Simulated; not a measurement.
Entries from a set of simulations; values are calculated unless marked as measured.

3-layer 1T-NiSeTe (AA) in a perpendicular field. The cell holds 9 atoms: 3 Te, 3 Ni and 3 Se. Its edges and angles: a = 3.627 Å, b = 3.627 Å, c = 30.179 Å, α = 90.0°, β = 90.0°, γ = 120.0°. Regions: layer 1: 1T-NiSeTe, 3 atoms (1 Te, 1 Ni and 1 Se); layer 2: 1T-NiSeTe, 3 atoms (1 Te, 1 Ni and 1 Se); layer 3: 1T-NiSeTe, 3 atoms (1 Te, 1 Ni and 1 Se). Vacuum lies along c. The calculation used plane-wave DFT, PBEsol-D3(BJ), built-in PAW (and 1 further level or step), with cutoff 420 eV, 18×18×1 k-mesh, Fermi-Dirac occupations, smearing width 0.02585 eV, 3 layers, stack 3-layer 1T-NiSeTe (AA), PAW set soft 2 in one of its runs. The gap without field is none and the work function, upper face is 5.14 eV. The step between the vacuum levels is 0.600 eV and the equivalent conductor thickness, atoms held is 14.8 Å. It took 8 runs, 17 min in all on 4 threads of Arm Neoverse V1, shared host (the runs of this entry). The induced dipole equals that of a perfect conductor 14.83 Å thick, while the outer atoms lie 12.18 Å apart. The two faces differ: the vacuum level above lies 0.60 eV higher than the one below. This run has no spin polarisation, although Ni can carry a moment. The program's warnings: xc potential rough in thin density. There is no gap over 0.03 eV, with or without the field. The main runs have no spin polarisation; a magnetic state could lie lower and would change these results. Spin-orbit coupling is left out, which matters for the bands of elements this heavy.

[Hosts, paths, dates, database ids (printed as entryN), source tags and the programs' standing remarks are cut or masked in the printed files.]

[Maps of the electrostatic potential energy from the program leave out the sawtooth potential of an applied field or a dipole correction, so their vacuum need not be flat; planar profiles and work functions include it.]
